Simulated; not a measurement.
## How fast states decay through Lu2InBO6

Aim: relax a made-up compound, Lu2InBO6, and see how good a tunnel barrier it would be. It is built by putting In for part of the B in the LuBO3 structure of space group Cmcm, with the volume rescaled by atomic radii. The parent structure comes from the Materials Project.

Program: an electronic-structure code. Level of theory: PBEsol DFT, plane waves, PAW files, in the first sound run; inputs show where later runs differ. Results are calculated unless marked as measured.

Report form: the programs' logs are mostly left out.

The structure was built from a prototype and need not be the compound's stable phase.

### 1. The structure

It takes space group Amm2 (No. 38, orthorhombic). The conventional cell has a = 8.256 Å, b = 3.593 Å, c = 8.833 Å, α = 90.00°, β = 90.00°, γ = 90.00°. Lu has 6 O at 2.31 to 2.32 Å nearest. Nearest to In lie 3 O at 1.42 to 1.44 Å. B has 3 O at 1.42 to 1.44 Å nearest. Nearest to O lie 1 In at 1.42 Å and 2 Lu at 2.32 Å. O has 1 In at 1.44 Å and 2 Lu at 2.31 Å nearest. Nearest to O lie 1 B at 1.44 Å and 2 Lu at 2.31 Å. It derives from LuBO3. In for part of the B in the LuBO3 structure of space group Cmcm. Farther neighbours and most contacts between anions are not listed.

### 2. Cell and atoms at rest

The substituted atoms don't fit the parent's cell, so cell and atoms relax together. A small smearing keeps the run stable in case the gap closes on the way.

input.yaml

```yaml
crystal:
  lattice:
    - [1.7964874189, -4.4163266022, 0.0]
    - [1.7964874189, 4.4163266022, 0.0]
    - [0.0, 0.0, 8.2560048666]
  atoms:
    - { symbol: Lu, position: [0.0, 0.0, 0.0] }
    - { symbol: Lu, position: [0.0, 0.0, 0.5] }
    - { symbol: In, position: [0.281863, 0.718137, 0.25] }
    - { symbol: B, position: [0.718137, 0.281863, 0.75] }
    - { symbol: O, position: [0.120897, 0.879103, 0.25] }
    - { symbol: O, position: [0.364945, 0.635055, 0.099993] }
    - { symbol: O, position: [0.364945, 0.635055, 0.400007] }
    - { symbol: O, position: [0.635055, 0.364945, 0.599993] }
    - { symbol: O, position: [0.635055, 0.364945, 0.900007] }
    - { symbol: O, position: [0.879103, 0.120897, 0.75] }
kpoints:
  mp_grid: { grid: [6, 6, 4] }
scf:
  occupations: { method: gaussian, width: 0.03 }
hamiltonian:
  xc: pbesol
output:
  forces: true
  stress: true
relax:
  f_tol: 0.02
  max_steps: 60
  cell: {}
```

On the command line:

```console
$ dft run input.yaml --threads 2 --pin off --max-ram 4096MiB --backend cpu --events-out ev --progress --plain --runs-dir out
```

Wall time 20 min (2 threads of Arm Neoverse N1, shared host); peak memory 0.71 GiB; 41 min of CPU time.

Relaxation path (22 of 32):

```
step  energy less that of the first step (eV)  largest force component (eV/Å)  pressure (GPa)  volume (Å³)
   1                                   0.0000                         53.5858           77.91       131.00
   2                                 -20.0611                         17.4809           24.53       134.06
   4                                 -26.3386                          2.7152            6.30       132.36
   5                                 -26.7594                          0.7000           -1.59       134.02
   7                                 -26.9227                          0.9506           -0.16       131.36
   8                                 -27.0756                          1.4787            0.05       128.85
  10                                 -27.6011                          2.3030            0.82       123.86
  11                                 -27.9746                          2.0369            1.26       121.90
  13                                 -27.9572                          1.8383           -3.19       124.35
  14                                 -28.2418                          0.3041            1.27       119.39
  16                                 -28.2705                          0.1406            0.21       120.34
  17                                 -28.2706                          0.0075           -0.03       120.48
 19*                                 -28.5614                          0.0486            2.21       120.49
  20                                 -28.6511                          0.3119            0.91       121.14
  22                                 -28.6659                          0.2301            0.00       121.66
  23                                 -28.6673                          0.0159            0.04       121.58
  25                                 -28.6672                          0.0023            0.00       121.63
 26*                                 -28.6830                          0.0045            0.17       121.63
  28                                 -28.6837                          0.0107            0.00       121.73
 29*                                 -28.6842                          0.0101            0.00       121.73
  31                                 -28.6842                          0.0039            0.00       121.72
 32*                                 -28.6842                          0.0038            0.00       121.72
```

Relaxation steps marked * repeat the geometry before them on a plane-wave basis chosen anew for their cell, so energy and pressure can jump there. Other such steps can lie between the rows shown. Relaxation steps 13, 30 were tried and not accepted.

Forces are held to the 4 operations that the run works with; a distortion that breaks them can't arise in this run.

```
     cell as run  before   after   change
           a (Å)   4.768   3.736  -21.6 %
           b (Å)   4.768   3.736  -21.6 %
           c (Å)   8.256  10.230  +23.9 %
           γ (°)  135.73  121.53  -10.5 %
volume (Å³/atom)   13.10   12.17   -7.1 %
```

The atoms that moved most (Å, as changes of fractional coordinates times the final cell):

```
atom     dx      dy      dz  length
  O5  0.000   0.769   0.000   0.769
  O7  0.000   0.229   0.555   0.600
  O6  0.000   0.229  -0.555   0.600
 O10  0.000  -0.466   0.000   0.466
 Lu1  0.000   0.007  -0.382   0.382
 Lu2  0.000   0.007   0.382   0.382
 In3  0.000  -0.327   0.000   0.327
  O8  0.000  -0.145   0.262   0.299
```

This step gave:

```yaml
free_energy: -38278.6939 eV
fermi_energy: 11.08 eV
pressure: 0.004530 GPa
```

The largest force component on a free atom ends at 0.0038 eV/Å.

### 3. The bulk crystal and its band edges

The energy window and the wavevectors of the next steps follow from the band edges, so these are searched first, off the mesh as well.

input.yaml

```yaml
crystal:
  lattice:
    - [1.8247958378, -3.2601621148, 0.0]
    - [1.8247958378, 3.2601621148, 0.0]
    - [0.0, 0.0, 10.2302579832]
  atoms:
    - { symbol: Lu, position: [-0.0010362306, 0.0010362306, -0.0373754091] }
    - { symbol: Lu, position: [-0.0010362306, 0.0010362306, 0.5373754091] }
    - { symbol: In, position: [0.3319377587, 0.6680622413, 0.25] }
    - { symbol: B, position: [0.7421845861, 0.2578154139, 0.75] }
    - { symbol: O, position: [0.0029966561, 0.9970033439, 0.25] }
    - { symbol: O, position: [0.3298270204, 0.6701729796, 0.0457385855] }
    - { symbol: O, position: [0.3298270204, 0.6701729796, 0.4542614145] }
    - { symbol: O, position: [0.657363192, 0.342636808, 0.625560593] }
    - { symbol: O, position: [0.657363192, 0.342636808, 0.874439407] }
    - { symbol: O, position: [0.9505730355, 0.0494269645, 0.75] }
kpoints:
  mp_grid: { grid: [8, 8, 4] }
  band_path: { path: [VBM, CBM], npoints: 30 }
scf:
  occupations: { method: fixed }
hamiltonian:
  xc: pbesol
output:
  eigenvalues: true
  write_potential: true
  write_density: true
  volumetric_format: npy
```

Elapsed: 3 min, on 2 threads; peak memory 0.6 GiB.

This step gave:

* free energy: -38278.6940 eV
* Fermi energy: 10.02 eV
* gap on the k-mesh: 2.124 eV
* gap on path: 2.124 eV, by band count; negative where bands overlap
* direct gap on path: 2.538 eV
* edge places on path: 0.05829, 1.749 1/A along the path

Electronic bands along the path, in eV, zero at the Fermi level (highest filled level under fixed occupations); v1 is the highest filled band, c1 the lowest empty one:

```
  point     v4     v3     v2     v1    c1    c2    c3    c4
    VBM  -1.15  -0.77  -0.25   0.00  4.69  5.29  5.88  6.19
halfway  -1.12  -0.67  -0.35  -0.25  5.12  5.74  5.93  6.29
    CBM  -0.84  -0.58  -0.54  -0.41  2.12  5.86  5.99  6.17
```

The searched edges give 2.12 eV, as on the mesh.

### 4. Complex bands, plane (001), k-mesh 4×8×8

This step: PBEsol DFT, plane waves, PAW files; complex bands by layer matching along the plane's normal.

The same crystal is laid in a cell whose first two vectors span the (001) plane (indices of the standard conventional cell, whose axes can be ordered otherwise than in the bulk input). At fixed energy and wavevector in the plane the solver finds all kz, real and complex. A few wavevectors are listed, (0, 0) and (-0.5, 0) in units of the plane's reciprocal vectors; the slowest state needn't be among them.

input.yaml

```yaml
crystal:
  lattice:
    - [10.230257983, 0.0, 0.0]
    - [0.0, 3.649591676, 0.0]
    - [0.0, 1.824795838, 3.260162115]
  atoms:
    - { symbol: Lu, position: [0.9626245909, 0.9989637694, 0.0020724612] }
    - { symbol: Lu, position: [0.5373754091, 0.9989637694, 0.0020724612] }
    - { symbol: In, position: [0.25, 0.3319377587, 0.3361244826] }
    - { symbol: B, position: [0.75, 0.7421845861, 0.5156308278] }
    - { symbol: O, position: [0.25, 0.0029966561, 0.9940066878] }
    - { symbol: O, position: [0.0457385855, 0.3298270204, 0.3403459592] }
    - { symbol: O, position: [0.4542614145, 0.3298270204, 0.3403459592] }
    - { symbol: O, position: [0.625560593, 0.657363192, 0.685273616] }
    - { symbol: O, position: [0.874439407, 0.657363192, 0.685273616] }
    - { symbol: O, position: [0.75, 0.9505730355, 0.098853929] }
kpoints:
  mp_grid: { grid: [4, 8, 8] }
scf:
  occupations: { method: fixed }
hamiltonian:
  xc: pbesol
output:
  eigenvalues: true
  transmission:
    leads: [[0, 0]]
    kpoints: [[0.0, 0.0], [-0.5, 0.0]]
    e_range: [-1.0, 3.12]
    de: 0.1
```

Elapsed: 3.8 min, on 2 threads; peak memory 1.1 GiB.

Numbers from this step:

* level to which the leads are filled: 1.062 eV from the Fermi level
* decay constant at the filling level, zone centre: 0.2680 Å⁻¹
* decay constant at the filling level, slowest listed point: 0.268 Å⁻¹

K parallel (0, 0); values up to 1.5 1/Å, a degenerate pair printed once or twice; energies at which all values exceed this have no row. Table of Im kz of the slowest decaying states by energy, zero at the highest filled level on the SCF mesh:

```
energy (eV)  decay 1 (Å⁻¹)  decay 2 (Å⁻¹)  decay 3 (Å⁻¹)  decay 4 (Å⁻¹)
      -1.00         0.0350         0.0989          0.249          0.283
      -0.70          0.159          0.218          0.307          0.487
      -0.40         0.0429          0.206          0.240          0.295
      -0.10          0.149          0.182          0.352          0.361
       0.00          0.203          0.238          0.394          0.417
       0.20          0.234          0.339          0.456          0.468
       0.50          0.261          0.439          0.517          0.526
       0.80          0.272          0.520          0.556          0.567
       1.00          0.271          0.572          0.575          0.587
       1.30          0.257          0.597          0.609          0.671
       1.60          0.224          0.613          0.623          0.686
       1.90          0.158          0.625          0.631          0.695
       2.20          0.633          0.635          0.699          0.710
       2.50          0.633          0.638          0.698          0.703
       2.80          0.627          0.641          0.693          0.698
       3.10          0.616          0.637          0.641          0.685
```

K parallel (0, 0). Table of Re kz of states that move upwards by energy, zero at the highest filled level on the SCF mesh:

```
energy (eV)  channel 1 (Å⁻¹)  channel 2 (Å⁻¹)  channel 3 (Å⁻¹)  channel 4 (Å⁻¹)  channel 5 (Å⁻¹)  channel 6 (Å⁻¹)
      -1.00           -0.545           -0.365            0.507                -                -                -
      -0.80           -0.358           -0.246            0.241            0.396            0.693                -
      -0.70           -0.253           -0.204            0.323            0.459                -                -
      -0.50           -0.105            0.156            0.494                -                -                -
      -0.30            0.632            0.760                -                -                -                -
      -0.20            0.818                -                -                -                -                -
       0.00                -                -                -                -                -                -
       0.10                -                -                -                -                -                -
       0.30                -                -                -                -                -                -
       0.50                -                -                -                -                -                -
       0.60                -                -                -                -                -                -
       0.80                -                -                -                -                -                -
       1.00                -                -                -                -                -                -
       1.10                -                -                -                -                -                -
       1.30                -                -                -                -                -                -
       1.50                -                -                -                -                -                -
       1.60                -                -                -                -                -                -
       1.80                -                -                -                -                -                -
       2.00                -                -                -                -                -                -
       2.10                -                -                -                -                -                -
       2.30            0.153                -                -                -                -                -
       2.40            0.196                -                -                -                -                -
       2.60            0.267                -                -                -                -                -
       2.80            0.329                -                -                -                -                -
       2.90            0.358                -                -                -                -                -
       3.10            0.413                -                -                -                -                -
```

K parallel (-0.5, 0); values up to 1.5 1/Å, a degenerate pair printed once or twice; energies at which all values exceed this have no row. The Im kz of the slowest decaying states by energy, zero at the highest filled level on the SCF mesh:

```
energy (eV)  decay 1 (Å⁻¹)  decay 2 (Å⁻¹)  decay 3 (Å⁻¹)  decay 4 (Å⁻¹)
      -1.00         0.0378         0.0616          0.108          0.221
      -0.70         0.0881          0.142          0.203          0.248
      -0.40         0.0876          0.220          0.254          0.388
      -0.10          0.335          0.345          0.415          0.425
       0.00         0.0235          0.360          0.405          0.425
       0.20          0.365          0.400          0.516          0.520
       0.50          0.443          0.449          0.484          0.588
       0.80          0.473          0.493          0.504          0.632
       1.00          0.485          0.498          0.533          0.653
       1.30          0.491          0.505          0.569          0.679
       1.60          0.398          0.508          0.568          0.600
       1.90          0.283          0.508          0.626          0.634
       2.20          0.138          0.505          0.649          0.670
       2.50          0.498          0.662          0.669          0.682
       2.80          0.488          0.647          0.664          0.684
       3.10          0.474          0.629          0.642          0.693
```

K parallel (-0.5, 0). Re kz of states that move upwards against energy, zero at the highest filled level on the SCF mesh:

```
energy (eV)  channel 1 (Å⁻¹)  channel 2 (Å⁻¹)  channel 3 (Å⁻¹)  channel 4 (Å⁻¹)  channel 5 (Å⁻¹)  channel 6 (Å⁻¹)
      -1.00           -0.664           -0.621            0.305                -                -                -
      -0.80           -0.613           -0.477           -0.397            0.250            0.430            0.835
      -0.60           -0.427           0.0982            0.410                -                -                -
      -0.40            0.500            0.609                -                -                -                -
      -0.20            0.633                -                -                -                -                -
       0.00                -                -                -                -                -                -
       0.20                -                -                -                -                -                -
       0.40                -                -                -                -                -                -
       0.60                -                -                -                -                -                -
       0.80                -                -                -                -                -                -
       1.00                -                -                -                -                -                -
       1.30                -                -                -                -                -                -
       1.50                -                -                -                -                -                -
       1.70                -                -                -                -                -                -
       1.90                -                -                -                -                -                -
       2.10                -                -                -                -                -                -
       2.30           0.0291                -                -                -                -                -
       2.50            0.202                -                -                -                -                -
       2.70            0.287                -                -                -                -                -
       2.90            0.354                -                -                -                -                -
       3.10            0.413                -                -                -                -                -
```

At the listed wavevectors the last open channel is at -0.10 eV and the next at +2.20 eV on the grid. At +1.10 eV, the grid energy nearest the filling level (the middle of the gap on the SCF mesh), the slowest state at the listed wavevectors decays with κ = 0.268 Å⁻¹, its amplitude falling by e over 3.7 Å. Through 1 nm of this crystal that state's transmission falls by exp(−2 × 0.268 Å⁻¹ × 10 Å) = 0.0047.

### 5. Decay over the two-dimensional zone

The listed points could miss the slowest state, so one energy near mid-gap is solved on a mesh of 6×12.

input.yaml: that of step 4 with these lines changed.

```diff
@@ -24,6 +24,2 @@
   eigenvalues: true
-  transmission:
-    leads: [[0, 0]]
-    kpoints: [[0.0, 0.0], [-0.5, 0.0]]
-    e_range: [-1.0, 3.12]
-    de: 0.1
+  transmission: { leads: [[0, 0]], kmesh: [6, 12], e_range: [1.06, 1.07], de: 0.05 }
```

Elapsed: 4.1 min, on 2 threads; peak memory 1.2 GiB.

Numbers from this step:

```yaml
least_decay_constant_on_the_mesh: 0.2694 Å⁻¹
```

Slowest decay constant (1/Å; 0 where a channel is open) over k1 and k2. At 1.0600 eV from the Fermi level.

Values, 12 rows by 6 columns:
```
0.511 0.524 0.530 0.524 0.530 0.524
0.552 0.553 0.553 0.518 0.553 0.553
0.548 0.542 0.512 0.498 0.512 0.542
0.514 0.435 0.374 0.354 0.374 0.435
0.502 0.386 0.314 0.292 0.314 0.386
0.487 0.369 0.292 0.269 0.292 0.369
0.502 0.386 0.314 0.292 0.314 0.386
0.514 0.435 0.374 0.354 0.374 0.435
0.548 0.542 0.512 0.498 0.512 0.542
0.552 0.553 0.553 0.518 0.553 0.553
0.511 0.524 0.530 0.524 0.530 0.524
0.513 0.514 0.515 0.515 0.515 0.514
```
Columns: k1 (b1) from -0.5 to 0.333; rows upwards: k2 (b2) from -0.5 to 0.417.

The least value on the mesh is 0.269 Å⁻¹ at +1.06 eV. At that energy the listed points give about 0.269 Å⁻¹ by interpolation, so the mesh holds no clearly slower state.

(Continued in part 2 of 3.)

[Logs are printed without paths, hosts, clocks, repeated set-up lines and the standing remarks that a program may print on its own settings, such as how far it seeks lower states.]

[Hosts, paths, dates, database ids (printed as entryN), source tags and the programs' standing remarks are cut or masked in the printed files.]
